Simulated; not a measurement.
# What BaH2 (model cell, started as rutile) distorts into, part 2 of 3

Wanted: the energy along a soft mode of BaH2 (model cell, started as rutile) and the structure at the end.

DFT PBEsol, scalar-relativistic, plane waves, PAW.

So far. Step 2 (Phonons on a q mesh): Symmetry leaves 2 wavevectors to solve. The lowest mode among them, the acoustic zeros apart, lies at Γ and is imaginary, 187.3i cm⁻¹, so the energy falls along it. Step 3 (The mode frozen in, largest atomic shift 0 Å): At this level the gap is 1.66 eV on the k-mesh of the self-consistent run, which can miss the band edges.

The structure was built from a prototype and need not be the compound's stable phase.

### Step 4. The mode frozen in, largest atomic shift 0.45 Å

The atoms are moved along the unstable eigenvector, the largest shift by 0.45 Å, with the cell fixed.

File input.yaml:

```yaml
crystal:
  lattice:
    - [5.7680838201, 0.0, 0.0]
    - [0.0, 5.7680838201, 0.0]
    - [0.0, 0.0, 4.3488321063]
  atoms:
    - { symbol: Ba, position: [0.0021622059, -0.0021622059, 0.0] }
    - { symbol: Ba, position: [0.4986974491, 0.5013025509, 0.5] }
    - { symbol: H, position: [0.263486471, 0.3738170631, 0.0] }
    - { symbol: H, position: [0.6261829369, 0.736513529, 0.0] }
    - { symbol: H, position: [0.8152586036, 0.1847413964, 0.5] }
    - { symbol: H, position: [0.1779550696, 0.8220449304, 0.5] }
kpoints:
  mp_grid: { grid: [4, 4, 6] }
hamiltonian:
  xc: pbesol
scf:
  occupations: { method: gaussian, width: 0.02 }
output:
  forces: true
  stress: true
  eigenvalues: true
```

On the command line:

```console
dft run input.yaml --threads 8 --pin off --max-ram 14336MiB --backend cpu --events-out ev --progress --plain --runs-dir out
```

Numbers of over 12 decimals in the logs are rounded to 6 here.

What it wrote:

```text
[...]
Crystal: 6 atoms, lattice volume = 144.689 Å³
Basis set: ecut = 420 eV, 2835 PW (Γ), exchange–correlation on 80×80×60 points (8 copies of the dense FFT grid, shifted against one another)
Bands: 18, of which v1, the nominal top of the filled ones, is band 12 counted from 1 (11 counted from 0)
Symmetry: 4 space group operations
[...]
k-points: 28 of 96 (time reversal used)
[...]
k-point 0: bands = [... 8 lower, 0.0795, 1.3188, 2.7543, 3.0779, 5.0691, 5.6257, 6.5440, 7.5810, ... 1 higher]
  k-point 1: bands = [... 8 lower, 0.4007, 1.5612, 2.5708, 2.7788, 5.1100, 5.8941, 6.8205, 7.1393, ... 1 higher]
  k-point 2: bands = [... 8 lower, 1.1505, 1.9508, 2.2069, 2.2848, 5.5010, 6.3487, 6.3792, 6.5440, ... 1 higher]
  k-point 27: bands = [... 8 lower, 1.8217, 1.8239, 2.1301, 2.2563, 5.4607, 5.5141, 7.0990, 7.1576, ... 1 higher]
[key lines of the parts left out:]
SCF converged after 6 iterations
Free energy (F): -11789.788609 eV
Fermi energy:    4.053584 eV
P = ⅓ Tr σ = -0.6821 GPa (-6.821 kbar)
```

The job ended after 0.95 s (8 threads of Arm Neoverse V2, shared host; peak memory 0.43 GiB; 6.1 s of CPU time).

This step gave:

```yaml
pressure: -0.6821 GPa
gap_on_the_k_mesh: 1.951 eV
energy_from_the_undistorted_cell: -1.887 meV/atom
```

The energy, extrapolated to zero smearing, is -1.89 meV/atom against the undistorted cell.

The run ends at a pressure of -0.68 GPa, with forces up to 0.27 eV/Å.

### Step 5. Energy along the mode, all amplitudes (two of the runs are shown above)

An imaginary frequency means negative curvature, so the energy should fall and then rise again as anharmonic terms take over.

Numbers from this step:

* depth at the lowest point sampled: 1.887 meV/atom
* largest atomic shift at that point: 0.45 Å

Energy from the parent against largest atomic shift:

| largest atomic shift (Å) | energy from the parent (meV/atom) |
| --- | --- |
| 0.000 | 0 |
| 0.040 | -0.04 |
| 0.080 | -0.155 |
| 0.140 | -0.452 |
| 0.220 | -0.997 |
| 0.320 | -1.67 |
| 0.450 | -1.89 |
| 0.600 | -0.093 |

Displacement at unit largest shift by atom:

| atom | x (Å) | y (Å) | z (Å) | size |
| --- | --- | --- | --- | --- |
| Ba1 | 0.028 | -0.028 | 0.000 | 0.040 |
| Ba2 | -0.017 | 0.017 | 0.000 | 0.024 |
| H3 | -0.707 | 0.707 | 0.000 | 1.000 |
| H4 | -0.707 | 0.707 | 0.000 | 1.000 |
| H5 | -0.043 | 0.043 | 0.000 | 0.061 |
| H6 | -0.043 | 0.043 | 0.000 | 0.061 |

The lowest of the steps tried is at 0.45 Å, 1.89 meV/atom below the parent; the bottom of the well need not coincide with a step.

### Step 6. Relaxing from the distorted cell

Starting from the lowest point found, all atoms and the cell are let go, so that strain and other modes of the same symmetry can join in.

Changes to input.yaml since step 4:

```diff
@@ -17,3 +17,3 @@
 scf:
-  occupations: { method: gaussian, width: 0.02 }
+  occupations: { method: fixed }
 output:
@@ -22 +22,6 @@
   eigenvalues: true
+relax:
+  adjacent_minimum: "off"
+  f_tol: 0.002
+  max_steps: 120
+  cell: { stress_tol: 0.03 }
```

What it wrote:

```text
[...]
Crystal: 6 atoms, lattice volume = 144.689 Å³
Basis set: ecut = 420 eV, 2835 PW (Γ), exchange–correlation on 80×80×60 points (8 copies of the dense FFT grid, shifted against one another)
Bands: 18, of which v1, the nominal top of the filled ones, is band 12 counted from 1 (11 counted from 0)
Symmetry: 4 space group operations
[...]
k-points: 28 of 96 (time reversal used)
[...]
SCF iter   1: F=—  HF=-11789.794044 eV  |F-HF|=—  |Δ(HF+E_count)|=         —  Δρ=4.02e-3  dr2=2.27e-2  ethr=1.77e-3  ⟨swp⟩=5.0  Hψ=2445  notcnv=0  defer=103
[...]
SCF iter   6: F=-11789.788609 eV  HF=-11789.788609 eV  |F-HF|=3.85e-8  |Δ(HF+E_count)|=   8.49e-7  Δρ=3.28e-6  dr2=2.62e-8  ethr=4.17e-10  ⟨swp⟩=12.3  Hψ=4003  notcnv=0
SCF 1 converged in 6 iterations: F = -11789.788609 eV  dr2 = 2.62e-8
[...]
relax step   1: F+E_penalty+E_count = -11789.78860877 eV  Δ(F+E_penalty+E_count) = +0.000e0 eV  max|allowed force component| = 1.914e-1 eV/Å  Δτ_max = 0.0000 Å  P = -0.682 GPa  Ω = 144.689 Å³  (6 SCF iters, dr2 threshold 1.00e-7 eV, accepted)
Crystal: 6 atoms, lattice volume = 139.100 Å³
Basis set: ecut = 420 eV, 2743 PW (Γ), exchange–correlation on 80×80×60 points (8 copies of the dense FFT grid, shifted against one another)
[...]
iter 1 solved again at ethr=2.19e-4 eV; its pass at ethr=3.10e-3 eV (dr2=5.25e-2 eV) is discarded
[...]
SCF iter   6: F=-11789.775143 eV  HF=-11789.775143 eV  |F-HF|=5.08e-8  |Δ(HF+E_count)|=   1.23e-6  Δρ=3.95e-6  dr2=4.21e-8  ethr=2.50e-9  ⟨swp⟩=11.8  Hψ=4113  notcnv=0
SCF 2 converged in 6 iterations: F = -11789.775143 eV  dr2 = 4.21e-8
[...]
relax step   2: F+E_penalty+E_count = -11789.77514336 eV  Δ(F+E_penalty+E_count) = +1.347e-2 eV  max|allowed force component| = 4.290e-1 eV/Å  Δτ_max = 0.1811 Å  P = +0.270 GPa  Ω = 139.100 Å³  energy of the carried Pulay correction = +1.530e-3 eV  (6 SCF iters, dr2 threshold 6.00e-7 eV, rejected (line search))
Crystal: 6 atoms, lattice volume = 140.921 Å³
Basis set: ecut = 420 eV, 2755 PW (Γ), exchange–correlation on 80×80×60 points (8 copies of the dense FFT grid, shifted against one another)
[...]
SCF iter   8: F=-11789.824302 eV  HF=-11789.824302 eV  |F-HF|=1.09e-11  |Δ(HF+E_count)|=  4.57e-10  Δρ=9.36e-8  dr2=1.54e-11  ethr=1.00e-12  ⟨swp⟩=14.2  Hψ=4670  notcnv=0
SCF 3 converged in 8 iterations: F = -11789.824302 eV  dr2 = 1.54e-11
relax step   3: F+E_penalty+E_count = -11789.82430218 eV  Δ(F+E_penalty+E_count) = -3.569e-2 eV  max|allowed force component| = 4.512e-2 eV/Å  Δτ_max = 0.0884 Å  P = -0.310 GPa  Ω = 140.921 Å³  energy of the carried Pulay correction = +1.025e-3 eV  (8 SCF iters, accepted)
[... from here on, the SCF cycles and remarks between the steps are left out ...]
relax step   4: F+E_penalty+E_count = -11789.85400331 eV  Δ(F+E_penalty+E_count) = -2.970e-2 eV  max|allowed force component| = 3.900e-2 eV/Å  Δτ_max = 0.0967 Å  P = -0.388 GPa  Ω = 137.503 Å³  energy of the carried Pulay correction = +1.978e-3 eV  (5 SCF iters, dr2 threshold 6.00e-7 eV, accepted)
relax step   5: F+E_penalty+E_count = -11789.89389742 eV  Δ(F+E_penalty+E_count) = -3.989e-2 eV  max|allowed force component| = 2.020e-1 eV/Å  Δτ_max = 0.1425 Å  P = -0.002 GPa  Ω = 130.497 Å³  energy of the carried Pulay correction = +4.007e-3 eV  (6 SCF iters, dr2 threshold 6.00e-7 eV, accepted)
relax step   6: F+E_penalty+E_count = -11789.91431174 eV  Δ(F+E_penalty+E_count) = -2.041e-2 eV  max|allowed force component| = 2.915e-1 eV/Å  Δτ_max = 0.1682 Å  P = +0.648 GPa  Ω = 121.268 Å³  energy of the carried Pulay correction = +6.843e-3 eV  (6 SCF iters, dr2 threshold 6.00e-7 eV, accepted)
relax step   7: F+E_penalty+E_count = -11789.94717295 eV  Δ(F+E_penalty+E_count) = -3.286e-2 eV  max|allowed force component| = 3.834e-2 eV/Å  Δτ_max = 0.0718 Å  P = -0.091 GPa  Ω = 122.289 Å³  energy of the carried Pulay correction = +6.519e-3 eV  (6 SCF iters, dr2 threshold 6.00e-7 eV, accepted)
relax step   8: F+E_penalty+E_count = -11789.94813642 eV  Δ(F+E_penalty+E_count) = -9.635e-4 eV  max|allowed force component| = 1.645e-2 eV/Å  Δτ_max = 0.0232 Å  P = -0.019 GPa  Ω = 122.662 Å³  energy of the carried Pulay correction = +6.402e-3 eV  (5 SCF iters, dr2 threshold 2.25e-7 eV, accepted)
relax step   9: F+E_penalty+E_count = -11789.94838268 eV  Δ(F+E_penalty+E_count) = -2.463e-4 eV  max|allowed force component| = 3.990e-3 eV/Å  Δτ_max = 0.0091 Å  P = -0.009 GPa  Ω = 122.425 Å³  energy of the carried Pulay correction = +6.477e-3 eV  (5 SCF iters, dr2 threshold 1.69e-8 eV, accepted)
relax step  10: F+E_penalty+E_count = -11789.94840606 eV  Δ(F+E_penalty+E_count) = -2.337e-5 eV  max|allowed force component| = 7.932e-4 eV/Å  Δτ_max = 0.0013 Å  P = -0.000 GPa  Ω = 122.376 Å³  energy of the carried Pulay correction = +6.492e-3 eV  (5 SCF iters, dr2 threshold 9.95e-10 eV, accepted)
relax step  11: F+E_penalty+E_count = -11789.94530164 eV  Δ(F+E_penalty+E_count) = +3.104e-3 eV  max|allowed force component| = 9.948e-4 eV/Å  Δτ_max = 0.0000 Å  P = -0.025 GPa  Ω = 122.376 Å³  stress off target by 4.32e-2 GPa  SCF on the basis re-selected at this cell (its energy is not comparable with the rows above)  (5 SCF iters)
relax step  12: F+E_penalty+E_count = -11789.94542843 eV  Δ(F+E_penalty+E_count) = -1.268e-4 eV  max|allowed force component| = 2.642e-4 eV/Å  Δτ_max = 0.0022 Å  P = -0.002 GPa  Ω = 122.126 Å³  energy of the carried Pulay correction = +8.134e-5 eV  (5 SCF iters, dr2 threshold 4.67e-9 eV, accepted)
[...]
SCF iter   1: F=—  HF=-11789.945352 eV  |F-HF|=—  |Δ(HF+E_count)|=         —  Δρ=4.68e-6  dr2=3.72e-9  ethr=5.78e-7  ⟨swp⟩=3.5  Hψ=3722  notcnv=0  defer=109
eigensolver tolerance schedule: the retry pair's looser diagonalisation over-reported the residual by 37318.64 of it (diagonalisation noise at an unbounded share of the residual, at the tolerance the schedule requests for it); recorded, not acted on — ethr = c·dr2/N_el stays at c = 1.0e-1
[...]
SCF iter   2: F=—  HF=-11789.945357 eV  |F-HF|=—  |Δ(HF+E_count)|=   4.84e-6  Δρ=2.45e-6  dr2=1.21e-9  ethr=1.55e-11  ⟨swp⟩=3.3  Hψ=1075  notcnv=0  defer=96
[...]
SCF iter   5: F=-11789.945357 eV  HF=-11789.945357 eV  |F-HF|=0.00e0  |Δ(HF+E_count)|=  4.73e-11  Δρ=2.77e-8  dr2=6.95e-13  ethr=1.00e-12  ⟨swp⟩=13.2  Hψ=4108  notcnv=0
SCF 13 converged in 5 iterations: F = -11789.945357 eV  dr2 = 6.95e-13
relax step  13: F+E_penalty+E_count = -11789.94535695 eV  Δ(F+E_penalty+E_count) = +7.148e-5 eV  max|allowed force component| = 2.858e-4 eV/Å  Δτ_max = 0.0000 Å  P = -0.003 GPa  Ω = 122.126 Å³  stress off target by 7.88e-3 GPa  SCF on the basis re-selected at this cell (its energy is not comparable with the rows above)  (5 SCF iters)
[...]
SCF converged after 5 iterations
Free energy (F): -11789.945357 eV
[...]
Internal energy: -11789.945357 eV  (E = F + TS)
E sigma→0 (E₀):  -11789.945357 eV
Fermi energy:    4.802054 eV
[...]
--- Forces (eV/Å), atoms counted from 1 ---
  atom   1  Ba     0.00006774    -0.00006774     0.00000000
  atom   2  Ba     0.00028578    -0.00028578     0.00000000
  atom   3  H     -0.00021658     0.00017594     0.00000000
  atom   4  H     -0.00017594     0.00021658    -0.00000000
  atom   5  H     -0.00007826     0.00007826     0.00000000
  atom   6  H      0.00011723    -0.00011723    -0.00000000
  max |Σ_I F_I| component: 2.67e-8 eV/Å
--- Stress (GPa, compression-positive) ---
       -0.005843      -0.002035       0.000000
       -0.002035      -0.005843      -0.000000
        0.000000      -0.000000       0.003476
  P = ⅓ Tr σ = -0.0027 GPa (-0.027 kbar)
--- Band table (eV; the first three rows and the last of 28) ---
  k-point 0: bands = [... 8 lower, 0.9311, 2.3010, 3.3403, 4.8021, 7.3643, 7.4734, 8.3849, 8.5928, ... 2 higher]
  k-point 1: bands = [... 8 lower, 1.2456, 2.5410, 3.3176, 4.5474, 7.1279, 7.5006, 8.0603, 8.3485, ... 2 higher]
  k-point 2: bands = [... 8 lower, 1.9702, 2.9326, 3.2550, 4.1090, 6.9206, 7.5137, 7.9661, 7.9936, ... 2 higher]
  k-point 27: bands = [... 8 lower, 3.0841, 3.4271, 3.4936, 3.5708, 6.8085, 6.8712, 8.8921, 9.1601, ... 2 higher]
--- Relaxed structure (11 steps of the walk, 10 accepted, 2 SCFs on fresh bases) ---
  F+E_penalty+E_count = -11789.94535695 eV   max|allowed force component| = 2.858e-4 eV/Å   (the final SCF, on the basis selected at the relaxed cell)
  cell:  # Å, volume = 122.1261 Å³
    - [5.198548, -0.148603, 0.0]
    - [-0.148603, 5.198548, 0.0]
    - [0.0, 0.0, 4.522718]
  atoms:
    - { symbol: Ba, position: [0.049761, -0.049761, 0.0] }
    - { symbol: Ba, position: [0.505910, 0.494090, 0.5] }
    - { symbol: H, position: [0.224113, 0.427901, 0.0] }
    - { symbol: H, position: [0.572099, 0.775887, 0.0] }
    - { symbol: H, position: [0.848468, 0.151532, 0.5] }
    - { symbol: H, position: [0.183392, 0.816608, 0.5] }
```

Run time: 13 s. Hardware: 8 threads; peak memory 0.5 GiB.

The steps of the relaxation:

| step | energy less that of the first step (eV) | largest force component (eV/Å) | pressure (GPa) | volume (Å³) |
| --- | --- | --- | --- | --- |
| 1 | 0.0000 | 0.1914 | -0.68 | 144.69 |
| 2 | 0.0135 | 0.4290 | 0.27 | 139.10 |
| 3 | -0.0357 | 0.0451 | -0.31 | 140.92 |
| 4 | -0.0654 | 0.0390 | -0.39 | 137.50 |
| 5 | -0.1053 | 0.2020 | 0.00 | 130.50 |
| 6 | -0.1257 | 0.2915 | 0.65 | 121.27 |
| 7 | -0.1586 | 0.0383 | -0.09 | 122.29 |
| 8 | -0.1595 | 0.0164 | -0.02 | 122.66 |
| 9 | -0.1598 | 0.0040 | -0.01 | 122.42 |
| 10 | -0.1598 | 0.0008 | 0.00 | 122.38 |
| 11* | -0.1567 | 0.0010 | -0.02 | 122.38 |
| 12 | -0.1568 | 0.0003 | 0.00 | 122.13 |
| 13* | -0.1567 | 0.0003 | 0.00 | 122.13 |

Relaxation steps marked * repeat the geometry before them on a plane-wave basis chosen anew for their cell, so energy and pressure can jump there. Relaxation step 2 was tried and not accepted.

The run keeps the 4 symmetry operations that it works with, so distortions that break them were not tested.

| cell as run | before | after | change |
| --- | --- | --- | --- |
| a (Å) | 5.768 | 5.201 | -9.8 % |
| b (Å) | 5.768 | 5.201 | -9.8 % |
| c (Å) | 4.349 | 4.523 | +4.0 % |
| γ (°) | 90.00 | 93.27 | +3.6 % |
| volume (Å³/atom) | 24.11 | 20.35 | -15.6 % |

The atoms that moved most (Å, as changes of fractional coordinates times the final cell):

| atom | dx | dy | dz | length |
| --- | --- | --- | --- | --- |
| Ba1 | 0.255 | -0.255 | 0.000 | 0.360 |
| H4 | -0.287 | 0.213 | 0.000 | 0.357 |
| H3 | -0.213 | 0.287 | 0.000 | 0.357 |
| H5 | 0.178 | -0.178 | 0.000 | 0.251 |
| Ba2 | 0.039 | -0.039 | 0.000 | 0.055 |
| H6 | 0.029 | -0.029 | 0.000 | 0.041 |

This step gave:

```
pressure          : -0.002737 GPa
gap on the k-mesh : 1.344 eV
volume per atom   : 20.35 Å³
```

The distorted start has space group Amm2; the relaxation ends in Amm2.

[end of part 2 of 3]

[Logs are printed without paths, hosts, clocks, repeated set-up lines and the standing remarks that a program may print on its own settings, such as how far it seeks lower states.]

[Hosts, paths, dates, database ids (printed as entryN), source tags and the programs' standing remarks are cut or masked in the printed files.]
